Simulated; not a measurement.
## The perfect SiC wire along [111], 12 atoms a period, H-terminated

What gap, if any, does the SiC wire along [111], 12 atoms a period, H-terminated have, and how does it change with the functional and under strain?

Method: DFT PBE, plane waves, PAW; relaxation of a wire's period, in the first sound run; inputs show where later runs differ.

This is a report of a sequence of runs, with most program output left out.

## 1. Set-up

The cell holds 30 atoms: 6 Si, 6 C and 18 H. Cell: a = 12.298 Å, b = 12.818 Å, c = 7.586 Å, α = 90.0°, β = 90.0°, γ = 90.0°. Vacuum lies along a and b. The structure's axis is c.

## 2. Relaxation of atoms and period

Band widths follow the bond lengths, so the wire is relaxed first. The atoms and the third cell vector are free; the box across stays fixed as vacuum. A Fermi-Dirac smearing is set since the result may be a metal. The pressure printed is a third of the stress's trace over the whole box, vacuum included; only the stress along the axis is relaxed.

input.yaml

```yaml
crystal:
  lattice:
    - [12.298, 0.0, 0.0]
    - [0.0, 12.818, 0.0]
    - [0.0, 0.0, 7.5863825372]
  atoms:
    - { symbol: Si, position: [0.374064886, 0.512876955, 0.0] }
    - { symbol: Si, position: [0.625904836, 0.512876955, 0.0] }
    - { symbol: C, position: [0.374064886, 0.512876955, 0.25] }
    - { symbol: C, position: [0.625904836, 0.512876955, 0.25] }
    - { symbol: H, position: [0.499984861, 0.335002633, 0.26874392] }
    - { symbol: H, position: [0.528307668, 0.706440081, 0.26874392] }
    - { symbol: H, position: [0.723502004, 0.706440081, 0.26874392] }
    - { symbol: H, position: [0.299705139, 0.471686982, 0.299210982] }
[... 18 atom lines left out ...]
    - { symbol: H, position: [0.723502004, 0.566938793, 0.935410586] }
    - { symbol: H, position: [0.499984861, 0.665007543, 0.965877649] }
    - { symbol: H, position: [0.551545089, 0.332185694, 0.965877649] }
    - { symbol: H, position: [0.700264583, 0.332185694, 0.965877649] }
kpoints:
  mp_grid: { grid: [1, 1, 11] }
scf:
  occupations: { method: fermi_dirac, width: 0.05 }
hamiltonian:
  xc: pbe
relax:
  cell: { fix: [a, b, alpha, beta, gamma] }
  max_steps: 60
```

On the command line:

```sh
dft run input.yaml --threads 4 --pin off --max-ram 16384MiB --backend cpu --events-out ev --progress --plain --runs-dir out
```

Wall time 72 s (4 threads of Arm Neoverse V2, shared host); peak memory 1.9 GiB; 4.7 min of CPU time.

Step by step:

| step | energy less that of the first step (eV) | largest force component (eV/Å) | pressure (GPa) | volume (Å³) |
| --- | --- | --- | --- | --- |
| 1 | 0.0000 | 0.8831 | 0.05 | 1195.89 |
| 2 | -0.2860 | 0.3059 | -0.09 | 1221.28 |
| 3 | -0.3223 | 0.0526 | -0.08 | 1221.63 |
| 4 | -0.3356 | 0.1049 | 0.07 | 1219.16 |
| 5 | -0.3394 | 0.0328 | 0.01 | 1220.01 |
| 6 | -0.3404 | 0.0071 | 0.00 | 1220.32 |
| 7 | -0.3407 | 0.0056 | -0.01 | 1220.10 |
| 8* | -0.3520 | 0.0060 | 0.00 | 1220.10 |

Relaxation steps marked * repeat the geometry before them on a plane-wave basis chosen anew for their cell, so energy and pressure can jump there.

| cell as run | before | after | change |
| --- | --- | --- | --- |
| c (Å) | 7.586 | 7.740 | +2.0 % |

The atoms that moved most (Å, along periodic axes as changes of fractional coordinates times the final cell, across vacuum about the mean position):

| atom | dx | dy | dz | length |
| --- | --- | --- | --- | --- |
| H17 | 0.048 | -0.214 | -0.053 | 0.226 |
| H6 | 0.159 | 0.148 | -0.053 | 0.224 |
| H26 | -0.207 | 0.064 | -0.053 | 0.223 |
| H20 | -0.069 | 0.187 | 0.026 | 0.201 |
| H29 | 0.196 | -0.033 | 0.027 | 0.201 |
| H9 | -0.126 | -0.153 | 0.026 | 0.200 |
| H16 | -0.121 | -0.110 | 0.099 | 0.191 |
| H7 | 0.155 | -0.049 | 0.098 | 0.190 |

Numbers from this step:

| Property | Result |
| --- | --- |
| cell length along the wire | 7.740 Å |

The cell's length comes to 7.740 Å with spin left out.

## 3. The perfect wire

This step: DFT PBE, plane waves, PAW; bands of a perfect wire.

At the relaxed period the bands are computed along the axis; those that cross an energy going forward count the channels that a perfect wire would open there.

input.yaml

```yaml
crystal:
  lattice:
    - [12.298, 0.0, 0.0]
    - [0.0, 12.818, 0.0]
    - [0.0, 0.0, 7.7400247513]
  atoms:
    - { symbol: Si, position: [0.370562235, 0.516812458, 0.003890583] }
    - { symbol: Si, position: [0.624831398, 0.513693086, 0.003388384] }
    - { symbol: C, position: [0.373583343, 0.504799077, 0.246764095] }
    - { symbol: C, position: [0.622514249, 0.516464407, 0.247498859] }
    - { symbol: H, position: [0.505022704, 0.332325214, 0.276171219] }
    - { symbol: H, position: [0.541272108, 0.717981711, 0.261857831] }
    - { symbol: H, position: [0.736081447, 0.702640495, 0.281452756] }
    - { symbol: H, position: [0.302252008, 0.459128353, 0.287957201] }
[... 18 atom lines left out ...]
    - { symbol: H, position: [0.723413863, 0.572483519, 0.942820569] }
    - { symbol: H, position: [0.49835536, 0.659911256, 0.958889731] }
    - { symbol: H, position: [0.567510943, 0.329626632, 0.969349] }
    - { symbol: H, position: [0.710369848, 0.340605928, 0.954604337] }
kpoints:
  mp_grid: { grid: [1, 1, 11] }
  band_path: { path: ["Γ", Z], npoints: 50 }
scf:
  occupations: { method: fermi_dirac, width: 0.05 }
hamiltonian:
  xc: pbe
output:
  dos: { e_range: [-5, 4] }
  write_potential: true
  write_density: true
  volumetric_format: npy
  elf: true
```

Run time: 99 s. Hardware: 4 threads; peak memory 3.4 GiB; 6.6 min of CPU time.

This step gave:

- band gap: 5.021 eV

Electronic bands along the path, in eV, zero at the Fermi level:

| point | band 30 | band 31 | band 32 | band 33 | band 34 | band 35 | band 36 | band 37 |
| --- | --- | --- | --- | --- | --- | --- | --- | --- |
| Γ | -3.47 | -2.93 | -2.93 | -2.51 | 2.51 | 2.97 | 3.04 | 3.15 |
| halfway | -3.20 | -2.97 | -2.93 | -2.68 | 2.65 | 3.01 | 3.11 | 3.28 |
| Z | -3.05 | -3.04 | -3.02 | -3.01 | 2.90 | 2.91 | 3.16 | 3.46 |

ELF in the cb plane at fractional x = 0.619, with atoms of Si and C and H within 0.2 Å of it. It is the smooth field of the valence electrons, not physical close to the nuclei.

Values in units of 1e-1, 13 rows by 16 columns, each cell a mean:
```
 0.0  0.0  0.0  0.0  0.0  0.0  0.0  0.0  0.0  0.0  0.0  0.0  0.0  0.0  0.0  0.0
 0.0  0.0  0.1  0.1  0.1  0.1  0.0  0.0  0.2  1.8  3.1  2.5  0.8  0.1  0.0  0.0
 0.0  0.2  1.0  2.0  2.3  1.5  0.5  0.4  3.6  8.7  9.5  8.7  4.0  0.3  0.0  0.0
 0.0  0.3  2.4  5.4  6.6  4.6  3.0  5.1  6.9  9.1  9.5  7.8  2.7  0.2  0.0  0.1
 0.8  0.5  1.5  4.0  4.1  2.9  4.5  9.0  7.2  3.0  6.0  5.0  1.2  0.3  0.7  1.0
 2.4  4.5  7.0  7.3  7.9  8.2  4.8  2.7  3.0  3.7  4.0  2.4  0.7  1.4  3.6  3.8
 3.5  6.1  8.5  5.6  4.3  6.5  3.6  0.5  0.5  1.3  1.6  1.0  0.9  2.4  4.7  4.4
 7.3  3.2  1.8  2.5  3.3  2.8  1.1  0.7  2.5  4.2  3.5  2.9  6.8  7.9  6.5  7.6
 6.6  2.7  0.2  0.4  1.4  0.9  0.2  0.8  3.7  5.5  5.6  4.3  7.1  7.6  5.5  6.9
 3.0  1.0  0.1  0.3  1.1  0.4  0.2  4.6  9.5 10.0 10.0  9.1  3.6  1.3  2.2  3.4
 0.1  0.0  0.0  0.0  0.0  0.0  0.3  5.7  9.7 10.0  9.9  9.3  3.5  0.2  0.1  0.1
 0.0  0.0  0.0  0.0  0.0  0.0  0.1  1.8  5.5  7.4  7.1  4.8  1.1  0.0  0.0  0.0
 0.0  0.0  0.0  0.0  0.0  0.0  0.0  0.0  0.2  0.3  0.4  0.1  0.0  0.0  0.0  0.0
```
Columns run along c (7.7 Å), rows up along b (12.8 Å). Atoms in or near the plane, at fractional coordinates: Si at (0.00, 0.51), C at (0.25, 0.52), Si at (0.34, 0.65), C at (0.58, 0.66), H at (0.61, 0.26), H at (0.62, 0.74), Si at (0.67, 0.37), C at (0.91, 0.38).

Electrostatic potential energy in the cb plane at fractional x = 0.619, with atoms of Si and C and H within 0.2 Å of it. With pseudopotentials it is smooth inside the atoms' cores, unlike the true potential.

Values in eV, 13 rows by 16 columns, each cell a mean:
```
  2   2   2   2   2   2   2   2   2   2   2   2   2   2   2   2
  2   2   2   2   2   2   2   2   2   1   1   1   2   2   2   2
  2   2   2   2   1   1   1   1   1  -1  -2   0   1   1   2   2
  1   1   1  -2 -10 -19 -14  -4  -6 -26 -26  -2   1   1   2   1
  0   0  -1  -9 -38 -55 -45 -13 -30 -51 -29  -3   1   1   1   0
-30 -16  -6 -18 -25 -15  -8  -2  -1  -3  -2  -1   0  -1  -8 -24
-50 -31 -11 -35 -41 -14  -1   0   1   0  -2  -2  -1  -3 -15 -44
 -8  -3   0   0  -1  -1  -1   0  -3 -16 -34 -33 -13 -10 -31 -27
 -4   1   2   2   1   1   1   0  -4 -22 -44 -43 -18 -11 -30 -25
  1   2   2   2   2   2   2   2   0 -19 -22  -3   0   1   1   1
  2   2   2   2   2   2   2   2   2   1   1   2   2   2   2   2
  2   2   2   2   2   2   2   2   2   2   2   2   2   2   2   2
  2   2   2   2   2   2   2   2   2   2   2   2   2   2   2   2
```
Columns run along c (7.7 Å; values clipped at the 3rd and 97th percentile), rows up along b (12.8 Å). Atoms in or near the plane, at fractional coordinates: Si at (0.00, 0.51), C at (0.25, 0.52), Si at (0.34, 0.65), C at (0.58, 0.66), H at (0.61, 0.26), H at (0.62, 0.74), Si at (0.67, 0.37), C at (0.91, 0.38).

Valence density in the cb plane at fractional x = 0.619, with atoms of Si and C and H within 0.2 Å of it. It is the smooth field of the valence electrons, not physical close to the nuclei.

Ten even steps from '_' (0.0 e/Å³) to '@' (1.8 e/Å³), each cell a mean:
```
____________________________________________
____________________________________________
____________________________________________
____________________________________________
____________________________________________
________________________..----..____________
__________............::==@@**::____________
__________........::==**@@@@**::____________
________......__..::==##@@@@**::____________
..____..::------::....::----::..________....
....::--++####==::____________________......
__..--++%%@@@@++..____________________....__
::..::--==**++--..____________________..::::
--..____........________............::==**++
--..____________________......__::==**%%@@%%
--..____________________........::--==##%%##
..______________________..====::......::::::
________________________::##**::____________
________________________..::::______________
____________________________________________
____________________________________________
____________________________________________
____________________________________________
____________________________________________
```
Columns run along c (7.7 Å), rows up along b (12.8 Å). Atoms in or near the plane, at fractional coordinates: Si at (0.00, 0.51), C at (0.25, 0.52), Si at (0.34, 0.65), C at (0.58, 0.66), H at (0.61, 0.26), H at (0.62, 0.74), Si at (0.67, 0.37), C at (0.91, 0.38).

The gap is 5.02 eV, with spin left out.

## 4. Another level of theory, k-mesh 1×1×8

This step: DFT LDA, plane waves, PAW; bands of a perfect wire at the PBE geometry.

The atoms stay at the PBE geometry and the functional changes. At fixed atoms LDA and the gradient-corrected functionals usually give like bands; this run checks that. Against the first PBE run of this kind, the mesh along the wire has 8 points against 11.

input.yaml: that of step 3 with these lines changed.

```diff
@@ -37,3 +37,3 @@
 kpoints:
-  mp_grid: { grid: [1, 1, 11] }
+  mp_grid: { grid: [1, 1, 8] }
   band_path: { path: ["Γ", Z], npoints: 50 }
@@ -42,8 +42,2 @@
 hamiltonian:
-  xc: pbe
-output:
-  dos: { e_range: [-5, 4] }
-  write_potential: true
-  write_density: true
-  volumetric_format: npy
-  elf: true
+  xc: lda
```

Run time: 92 s. Hardware: 4 threads; peak memory 3.3 GiB; 6.1 min of CPU time.

This step gave:

- band gap: 4.905 eV

Electronic bands along the path, in eV, zero at the Fermi level:

| point | band 30 | band 31 | band 32 | band 33 | band 34 | band 35 | band 36 | band 37 |
| --- | --- | --- | --- | --- | --- | --- | --- | --- |
| Γ | -3.38 | -2.83 | -2.83 | -2.45 | 2.45 | 2.94 | 2.98 | 3.20 |
| halfway | -3.12 | -2.87 | -2.83 | -2.63 | 2.61 | 2.96 | 3.07 | 3.29 |
| Z | -2.98 | -2.93 | -2.92 | -2.91 | 2.87 | 2.88 | 3.11 | 3.39 |

The gap is 4.90 eV, against 5.02 eV under PBE at the relaxed period.

## 5. Levels at the same atoms, k-mesh 1×1×8

This step: DFT PBEsol, plane waves, PAW; bands of a perfect wire at the PBE geometry.

input.yaml: that of step 4 with these lines changed.

```diff
@@ -42,2 +42,2 @@
 hamiltonian:
-  xc: lda
+  xc: pbesol
```

Elapsed: 94 s, on 4 threads; peak memory 3.3 GiB; 6.2 min of CPU time.

The gap is 4.96 eV, against 5.02 eV under PBE at the relaxed period.

## 6. Another level of theory, cutoff 500 eV, k-mesh 1×1×8

This step: DFT r2SCAN, plane waves, PAW; bands of a perfect wire at the PBE geometry.

The atoms stay at the PBE geometry and the functional changes. r2SCAN also reads the kinetic-energy density; it often gives larger moments and wider gaps than PBE, at a higher cost. Against the first PBE run of this kind, the cutoff is 500 eV against 420 and the mesh along the wire has 8 points against 11.

input.yaml: that of step 5 with these lines changed.

```diff
@@ -42,2 +42,2 @@
 hamiltonian:
-  xc: pbesol
+  xc: r2scan
```

Elapsed: 2.8 min, on 4 threads; peak memory 5.5 GiB.

The electronic bands at the labelled points (eV, zero at the Fermi level):

| point | band 30 | band 31 | band 32 | band 33 | band 34 | band 35 | band 36 | band 37 |
| --- | --- | --- | --- | --- | --- | --- | --- | --- |
| Γ | -3.82 | -3.25 | -3.25 | -2.79 | 2.79 | 3.29 | 3.33 | 3.58 |
| halfway | -3.53 | -3.29 | -3.26 | -2.98 | 2.97 | 3.31 | 3.41 | 3.68 |
| Z | -3.38 | -3.36 | -3.34 | -3.34 | 3.24 | 3.25 | 3.50 | 3.79 |

The gap is 5.59 eV, against 5.02 eV under PBE at the relaxed period.

## 7. The series together

Times are for 4 threads of Arm Neoverse V2, shared host. Results by setting:

| no. | level | band gap (eV) | time | memory (GiB) |
| --- | --- | --- | --- | --- |
| 1 | LDA | 4.905 | 92 s | 3.3 |
| 2 | PBEsol | 4.962 | 94 s | 3.3 |
| 3 | r2SCAN | 5.588 | 2.8 min | 5.5 |

## 8. Strain along the wire, period over the relaxed period 0.97

This step: DFT PBE, plane waves, PAW; relaxation at a fixed period.

The period is set to 0.97 times the relaxed one and the atoms relax within it: strain changes bond lengths and angles, which shifts the bands against each other. Against the first PBE run of this kind, the mesh along the wire has 8 points against 11.

The cell differs from the one that the last finished run ended in (c 7.740 → 7.508 Å).

input.yaml: that of step 6 with these lines changed.

```diff
@@ -4,3 +4,3 @@
     - [0.0, 12.818, 0.0]
-    - [0.0, 0.0, 7.7400247513]
+    - [0.0, 0.0, 7.5078240088]
   atoms:
@@ -42,2 +42,7 @@
 hamiltonian:
-  xc: r2scan
+  xc: pbe
+relax:
+  max_steps: 40
+  f_tol: 0.02
+output:
+  stress: true
```

Run time: 1.8 min. Hardware: 4 threads; peak memory 3.3 GiB.

The steps of the relaxation:

| step | energy less that of the first step (eV) | largest force component (eV/Å) |
| --- | --- | --- |
| 1 | 0.0000 | 0.6676 |
| 2 | -0.1037 | 0.3831 |
| 3 | -0.1330 | 0.0786 |
| 4 | -0.1341 | 0.0196 |

The atoms that moved most (Å):

| atom | dx | dy | dz | length |
| --- | --- | --- | --- | --- |
| H29 | 0.040 | -0.030 | 0.053 | 0.072 |
| H20 | 0.006 | 0.049 | 0.053 | 0.072 |
| H9 | -0.045 | -0.020 | 0.053 | 0.072 |
| H17 | 0.009 | -0.039 | -0.055 | 0.068 |
| H6 | 0.029 | 0.027 | -0.055 | 0.068 |
| H26 | -0.038 | 0.011 | -0.055 | 0.068 |
| H28 | 0.004 | -0.018 | 0.065 | 0.067 |
| H10 | -0.017 | 0.005 | 0.065 | 0.067 |

Final coordinates:

```xyz
30
Lattice="12.2980 0.0000 0.0000 0.0000 12.8180 0.0000 0.0000 0.0000 7.5078" Properties=species:S:1:pos:R:3
Si    4.5225    6.6281    0.0075
Si    7.6911    6.5686    0.0132
C     4.5521    6.4599    1.8745
C     7.6555    6.6314    1.8806
H     6.2009    4.2738    2.0123
H     6.6855    9.2304    1.9108
H     9.0795    9.0028    2.0537
H     3.6982    5.8504    2.2099
H     4.4283    7.4573    2.3244
H     8.5480    6.1014    2.2588
Si    6.1472    5.6887    2.5158
Si    7.7834    8.4029    2.5101
C     6.2195    5.6878    4.3832
C     7.6224    8.4615    4.3770
H     4.9046    8.1257    4.5148
H     7.5597    3.2681    4.5574
H     8.9551    5.2261    4.4132
H     5.3139    5.1803    4.7614
H     7.5211    9.5059    4.7119
H     8.5481    8.0705    4.8273
Si    6.1572    7.4658    5.0184
Si    7.6888    4.6910    5.0130
C     6.1203    7.4031    6.8858
C     7.8206    4.8014    6.8798
H     3.3542    7.4494    7.0586
H     4.3550    5.2630    6.9168
H     8.8893    7.3225    7.0174
H     6.1330    8.4411    7.2640
H     7.0190    4.1956    7.3305
H     8.7757    4.3669    7.2149
```

Numbers from this step:

- band gap: 4.946 eV

The electronic bands at the labelled points (eV, zero at the Fermi level):

| point | band 30 | band 31 | band 32 | band 33 | band 34 | band 35 | band 36 | band 37 |
| --- | --- | --- | --- | --- | --- | --- | --- | --- |
| Γ | -3.45 | -2.99 | -2.98 | -2.47 | 2.47 | 2.92 | 2.99 | 3.19 |
| halfway | -3.14 | -3.01 | -2.98 | -2.63 | 2.62 | 2.99 | 3.06 | 3.32 |
| Z | -3.09 | -3.04 | -3.04 | -3.01 | 2.91 | 2.91 | 3.12 | 3.44 |

The gap is 4.95 eV, against 5.02 eV under PBE at the relaxed period.

(Continued in part 2 of 2.)

[Logs are printed without paths, hosts, clocks, repeated set-up lines and the standing remarks that a program may print on its own settings, such as how far it seeks lower states.]

[Hosts, paths, dates, database ids (printed as entryN), source tags and the programs' standing remarks are cut or masked in the printed files.]
